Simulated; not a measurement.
# Pt-Ti-Ti-Pt stack of (100) layers: lattice stability ahead of a resistivity run

Question: is the lattice of Pt-Ti-Ti-Pt stack of (100) layers stable, and if so, what are its coupling constant and resistivity?

Calculated with an electronic-structure code; DFT PBEsol, scalar-relativistic, plane waves, PAW; PAW set soft_1.

Report form: the programs' logs are mostly left out.

### 1. The starting structure

The cell holds 4 atoms: 2 Pt and 2 Ti. Cell: a = 2.923 Å, b = 2.923 Å, c = 17.200 Å, α = 90.0°, β = 90.0°, γ = 90.0°. Vacuum lies along c.

### 2. Rough relaxation

The start is far from rest, so a relaxation with loose thresholds does the first part.

input.yaml reads:

```yaml
crystal:
  lattice:
    - [2.92265, 0.0, 0.0]
    - [0.0, 2.92265, 0.0]
    - [0.0, 0.0, 17.19989]
  atoms:
    - { symbol: Pt, position: [0.0, 0.0, 0.31976958] }
    - { symbol: Ti, position: [0.5, 0.5, 0.43992319] }
    - { symbol: Ti, position: [0.0, 0.0, 0.56007681] }
    - { symbol: Pt, position: [0.5, 0.5, 0.68023042] }
  periodic: [true, true, false]
kpoints:
  mp_grid: { grid: [6, 6, 1] }
hamiltonian:
  xc: pbesol
  pseudopotentials: { kind: paw, paw: { folder: soft_1 }, xc_functional: pbe }
scf:
  occupations: { method: gaussian, width: 0.1 }
output:
  forces: true
  stress: true
  eigenvalues: true
relax:
  adjacent_minimum: "off"
  f_tol: 0.05
  max_steps: 80
  cell: { stress_2d_tol: 0.02 }
```

On the command line:

```bash
$ dft run input.yaml --threads 4 --pin off --max-ram 12288MiB --backend cpu --events-out ev --progress --plain --runs-dir out
```

Wall time 44 s (4 threads of Arm Neoverse V1, shared host); peak memory 0.67 GiB.

Step by step:

```
step  energy less that of the first step (eV)  largest force component (eV/Å)  volume (Å³)
   1                                   0.0000                          2.1332       309.21
   2                                  -1.0051                          0.5357       295.83
   3                                  -1.1630                          0.6012       282.51
   4                                  -1.2188                          0.2744       284.64
   5                                  -1.2258                          0.0232       283.07
   6                                  -1.2289                          0.0513       280.04
   7                                  -1.2293                          0.0033       278.79
   8                                  -1.2293                          0.0002       279.16
  9*                                  -1.2269                          0.0011       279.16
  10                                  -1.2269                          0.0001       279.26
 11*                                  -1.2269                          0.0001       279.26
```

Relaxation steps marked * repeat the geometry before them on a plane-wave basis chosen anew for their cell, so energy and pressure can jump there.

The run keeps the 16 symmetry operations that it works with, so distortions that break them were not tested.

```
cell as run  before  after  change
      a (Å)   2.923  2.777  -5.0 %
      b (Å)   2.923  2.777  -5.0 %
```

The atoms that moved most (Å, along periodic axes as changes of fractional coordinates times the final cell, across vacuum about the mean position):

```
atom     dx     dy      dz  length
 Pt1  0.000  0.000   0.258   0.258
 Pt4  0.000  0.000  -0.258   0.258
 Ti2  0.000  0.000  -0.011   0.011
 Ti3  0.000  0.000   0.011   0.011
```

The relaxed structure:

```xyz
4
Lattice="2.7775 0.0000 0.0000 0.0000 2.7775 0.0000 0.0000 0.0000 36.1998" Properties=species:S:1:pos:R:3
Pt    0.0000    0.0000    5.7585
Ti    1.3887    1.3887    7.5560
Ti    0.0000    0.0000    9.6439
Pt    1.3887    1.3887   11.4414
```

Numbers from this step:

| Quantity | Value |
| --- | --- |
| metallic on mesh | yes |
| gap on the k-mesh | 0 eV |

The relaxation ends with a largest force component of 8.4e-5 eV/Å.

### 3. Relaxing cell and atoms

Lattice constant and positions set the bands and the force constants, so the cell is relaxed first.

input.yaml, the sections that differ from step 2:

```yaml
crystal:
  lattice:
    - [2.7774887832, 0.0, 0.0]
    - [0.0, 2.7774887832, 0.0]
    - [0.0, 0.0, 36.1997735946]
  atoms:
    - { symbol: Pt, position: [0.0, 0.0, 0.1590751328] }
    - { symbol: Ti, position: [0.5, 0.5, 0.2087300598] }
    - { symbol: Ti, position: [0.0, 0.0, 0.2664079948] }
    - { symbol: Pt, position: [0.5, 0.5, 0.3160629217] }
  periodic: [true, true, false]
kpoints:
  mp_grid: { grid: [10, 10, 1] }
relax:
  adjacent_minimum: "off"
  f_tol: 0.005
  max_steps: 80
  cell: { stress_2d_tol: 0.02 }
# hamiltonian, scf, output: as in step 2
```

Run time: 57 s. Hardware: 4 threads; peak memory 0.75 GiB; 3.5 min of CPU time.

Step by step:

```
step  energy less that of the first step (eV)  largest force component (eV/Å)  volume (Å³)
   1                                   0.0000                          0.4501       279.26
   2                                  -0.0877                          0.1607       289.71
   3                                  -0.1449                          0.2593       306.21
   4                                  -0.1520                          0.0569       311.69
   5                                  -0.1534                          0.0406       309.16
   6                                  -0.1535                          0.0083       309.18
   7                                  -0.1535                          0.0003       309.36
   8                                  -0.1553                          0.0006       309.36
```

The log counts 1 steps on a newly chosen plane-wave basis, not all of them marked here; energy and pressure can jump at such steps.

```
cell as run  before  after  change
      a (Å)   2.777  2.923  +5.3 %
      b (Å)   2.777  2.923  +5.3 %
```

The atoms that moved most (Å, along periodic axes as changes of fractional coordinates times the final cell, across vacuum about the mean position):

```
atom     dx     dy      dz  length
 Pt1  0.000  0.000   0.291   0.291
 Pt4  0.000  0.000  -0.291   0.291
 Ti3  0.000  0.000  -0.045   0.045
 Ti2  0.000  0.000   0.045   0.045
```

The relaxed structure:

```xyz
4
Lattice="2.9233 0.0000 0.0000 0.0000 2.9233 0.0000 0.0000 0.0000 36.1998" Properties=species:S:1:pos:R:3
Pt    0.0000    0.0000    6.0499
Ti    1.4617    1.4617    7.6008
Ti    0.0000    0.0000    9.5991
Pt    1.4617    1.4617   11.1499
```

The relaxation ends with a largest force component of 5.7e-4 eV/Å.

### 4. Relaxing tightly for phonons

Phonons are second derivatives about the minimum, so the remaining forces must be small: the thresholds are tightened.

input.yaml, the sections that differ from step 3:

```yaml
crystal:
  lattice:
    - [2.9233393817, 0.0, 0.0]
    - [0.0, 2.9233393817, 0.0]
    - [0.0, 0.0, 36.1997735946]
  atoms:
    - { symbol: Pt, position: [0.0, 0.0, 0.1671266833] }
    - { symbol: Ti, position: [0.5, 0.5, 0.2099682383] }
    - { symbol: Ti, position: [0.0, 0.0, 0.2651698162] }
    - { symbol: Pt, position: [0.5, 0.5, 0.3080113712] }
  periodic: [true, true, false]
scf:
  occupations: { method: methfessel_paxton, width: 0.2 }
relax:
  adjacent_minimum: "off"
  f_tol: 0.001
  max_steps: 60
  cell: { stress_2d_tol: 0.002 }
# kpoints, hamiltonian, output: as in step 3
```

Elapsed: 30 s, on 4 threads; peak memory 0.75 GiB.

Little changed from the start: no atom moved by 0.005 Å and no cell edge by 0.1 %.

### 5. Lattice stability: q 2×2×1, k 6×6×1

Before any scattering is computed, the phonons show whether the structure is a minimum.

input.yaml, the sections that differ from step 4:

```yaml
crystal:
  lattice:
    - [2.9231735769, 0.0, 0.0]
    - [0.0, 2.9231735769, 0.0]
    - [0.0, 0.0, 36.1997735946]
  atoms:
    - { symbol: Pt, position: [0.0, 0.0, 0.1671498524] }
    - { symbol: Ti, position: [0.5, 0.5, 0.2099897873] }
    - { symbol: Ti, position: [0.0, 0.0, 0.2651482672] }
    - { symbol: Pt, position: [0.5, 0.5, 0.3079882021] }
  periodic: [true, true, false]
kpoints:
  mp_grid: { grid: [6, 6, 1] }
output:
  eigenvalues: true
phonons:
  method: dfpt
  qmesh: [2, 2, 1]
  temperatures: { t_max: 1000, t_step: 50 }
  qpath:
    path: [[0.0, 0.0, 0.0], [0.0, 0.5, 0.0], [0.5, 0.5, 0.0], [0.0, 0.0, 0.0]]
    npoints: 10
# hamiltonian, scf: as in step 4
# relax: removed
```

Run time: 4.4 min. Hardware: 4 threads; peak memory 1.2 GiB; 17 min of CPU time.

This step gave:

| Item | Value |
| --- | --- |
| zero point energy | 0.1237 eV/cell |
| share of imaginary modes in the plain interpolation between solved wavevectors | 0.0055 |
| highest frequency, solved or plainly interpolated | 351.0 cm⁻¹ |

Solved on the 2×2×1 mesh alone; all other wavevectors are interpolated. The phonon branches at the labelled points (cm⁻¹):

```
  point  branch 1  branch 2  branch 3  branch 4  branch 9  branch 10  branch 11  branch 12
      Γ         0         0         0        61       202        254        254        299
halfway        36        46        48        60       238        245        287        310
      X        53        53        60        60       218        218        344        344
halfway        76        76        95        95       274        274        340        340
      M       102       102       110       110       301        301        351        351
halfway        47        65        85        87       247        290        292        310
      Γ         0         0         0        61       202        254        254        299
```

Lowest modes at the softest wavevector of the mesh. The modes at q = (0.000, 0.500, 0.000) (shares of kinetic energy by element, %):

```
mode  frequency (cm⁻¹)  Pt %  Ti %
   1              53.1    83    17
   2              53.1    83    17
   3              59.7   100     0
   4              59.7   100     0
   5              96.3    90    10
   6              96.3    90    10
```

Displacements in mode 2 (53.1 cm⁻¹), the largest set to 1, in the home cell (x, y, z of the real part, then of the imaginary part):
```
Pt1  0.00  0.09  1.00  0.00 -0.01  0.00
Ti2  0.00  0.51  0.15  0.00  0.00 -0.02
Ti3  0.00 -0.08 -0.94  0.00  0.01  0.00
Pt4  0.00 -0.58 -0.16  0.00  0.00  0.02
```

Displacements in mode 6 (96.3 cm⁻¹), the largest set to 1, in the home cell (x, y, z of the real part, then of the imaginary part):
```
Pt1 0.00 1.00 0.00 0.00 0.00 0.02
Ti2 0.00 0.00 0.82 0.00 0.00 0.00
Ti3 0.00 0.06 0.01 0.00 0.00 0.02
Pt4 0.00 0.01 0.76 0.00 0.03 0.00
```

The modes has structure finer than the step of the table below, so its rows give means over 20 cm⁻¹, whole bins alone (the curve runs from -19.4 to 371 cm⁻¹). Peaks (cm⁻¹: height): Pt 81.3: 0.0952, 103.4: 0.0996; Ti 44.5: 0.00886, 186.9: 0.0459, 236.0: 0.0364, 287.6: 0.0438, 297.4: 0.0444, 341.6: 0.0635.

Phonopy on the run's constants, 19x19x1 mesh, Gaussian sigma 2.8 cm⁻¹. The modes by wavenumber; means over each step; values in 1/cm⁻¹/cell:

```
wavenumber (cm⁻¹)       Pt       Ti
                0  0.00268   6.7e-4
               20  0.00592  0.00145
               40   0.0303  0.00534
               60   0.0641  0.00585
               80   0.0826  0.00495
              100   0.0809  0.00334
              120   0.0108   2.9e-4
              140        0        0
              160   1.2e-4   5.5e-4
              180  0.00698   0.0306
              200  0.00566   0.0376
              220  0.00335   0.0299
              240  0.00239   0.0298
              260   6.8e-4   0.0240
              280   9.6e-4   0.0310
              300   8.3e-4   0.0310
              320   3.8e-4   0.0204
              340   6.8e-4   0.0415
              360   2.3e-5  0.00165
```

No LO-TO term; unit eigenvectors of the mass-weighted matrix. Modes at Γ, with each element's share of the kinetic energy:

```
mode  frequency (cm⁻¹)  symmetry  Pt %  Ti %
   1               0.0   unnamed    80    20
   2               0.0   unnamed    80    20
   3               0.0   unnamed    80    20
   4              60.6        Eg    97     3
   5              60.6        Eg    97     3
   6              75.7       A1g    94     6
   7             169.8        Eu    20    80
   8             169.8        Eu    20    80
   9             202.3       A2u    20    80
  10             253.6        Eg     3    97
  11             253.6        Eg     3    97
  12             299.3       A1g     6    94
```

Displacements in mode 4 (60.6 cm⁻¹), the largest set to 1:
```
Pt1 -0.81 -1.00  0.00
Ti2 -0.29 -0.36  0.00
Ti3  0.29  0.36  0.00
Pt4  0.81  1.00  0.00
```

Displacements in mode 12 (299.3 cm⁻¹), the largest set to 1:
```
Pt1  0.00  0.00  0.12
Ti2  0.00  0.00 -1.00
Ti3  0.00  0.00  1.00
Pt4  0.00  0.00 -0.12
```

Among the solved wavevectors the lowest mode, translations apart, is 53.1 cm⁻¹, so these are real on this k mesh.

### 6. Resistivity: q 2×2×1, k 6×6×1, scattering 8×8×1

A first run on coarse meshes.

input.yaml: that of step 5 with these lines changed.

```diff
@@ -27 +27,6 @@
     npoints: 10
+  electrical_resistivity:
+    mesh: [8, 8, 1]
+    temperatures: [20.0, 50.0, 77.0, 100.0, 150.0, 200.0, 300.0, 400.0, 600.0, 800.0]
+  superconductivity: { mesh: [8, 8, 1], eliashberg_equations: false }
+  electron_occupations: "off"
```

Elapsed: 3.6 min, on 4 threads; peak memory 1.2 GiB.

The run ended with an error.

The program's message: “electrical resistivity: the mode of lowest frequency at the wavevector [0.0000, 0.1250, 0.0000] is imaginary, -5.64 cm⁻¹ (written negative): every mode at the wavevectors of the force constants' own s …”

The run stops because a mode is imaginary on the scattering mesh, where no scattering rate is defined; denser k meshes, other smearings and, between solved wavevectors, finer q meshes show whether the instability is real.

### 7. Resistivity: q 2×2×1, k 8×8×1, scattering 12×12×1

The next rung changes the k mesh of the density and its response; the scattering mesh, which samples the Fermi surface.

input.yaml: that of step 6 with these lines changed.

```diff
@@ -12,3 +12,3 @@
 kpoints:
-  mp_grid: { grid: [6, 6, 1] }
+  mp_grid: { grid: [8, 8, 1] }
 hamiltonian:
@@ -28,5 +28,4 @@
   electrical_resistivity:
-    mesh: [8, 8, 1]
+    mesh: [12, 12, 1]
     temperatures: [20.0, 50.0, 77.0, 100.0, 150.0, 200.0, 300.0, 400.0, 600.0, 800.0]
-  superconductivity: { mesh: [8, 8, 1], eliashberg_equations: false }
-  electron_occupations: "off"
+  superconductivity: { mesh: [12, 12, 1] }
```

Elapsed: 5 min, on 4 threads; peak memory 1.4 GiB.

The run ended with an error.

The program's message: “electrical resistivity: the mode of lowest frequency at the wavevector [0.0833, 0.0833, 0.0000] is imaginary, -9.05 cm⁻¹ (written negative): every mode at the wavevectors of the force constants' own s …”

The run stops because a mode is imaginary on the scattering mesh, where no scattering rate is defined; denser k meshes, other smearings and, between solved wavevectors, finer q meshes show whether the instability is real.

### 8. Outcome

```yaml
phonon_run_of_the_rows_without_a_label_of_their_own: PBEsol, q 2×2×1, k 6×6×1
softest_mode_on_the_q_mesh: 53.1 cm⁻¹ at q = (0, 0.5, 0)
highest_frequency_solved_or_plainly_interpolated: 351 cm⁻¹
```

What this shows: No coupling constant or resistivity was obtained: the scattering run stopped at an imaginary mode. Spin–orbit coupling, left out here, matters for Pt. The phonon runs are not spin-polarised. The PAW files were made for PBE; under other functionals the run regenerates their frozen core. The structure was built by hand as an ordered model, and its stability against other phases was not tested.

[Logs are printed without paths, hosts, clocks, repeated set-up lines and the standing remarks that a program may print on its own settings, such as how far it seeks lower states.]

[Hosts, paths, dates, database ids (printed as entryN), source tags and the programs' standing remarks are cut or masked in the printed files.]
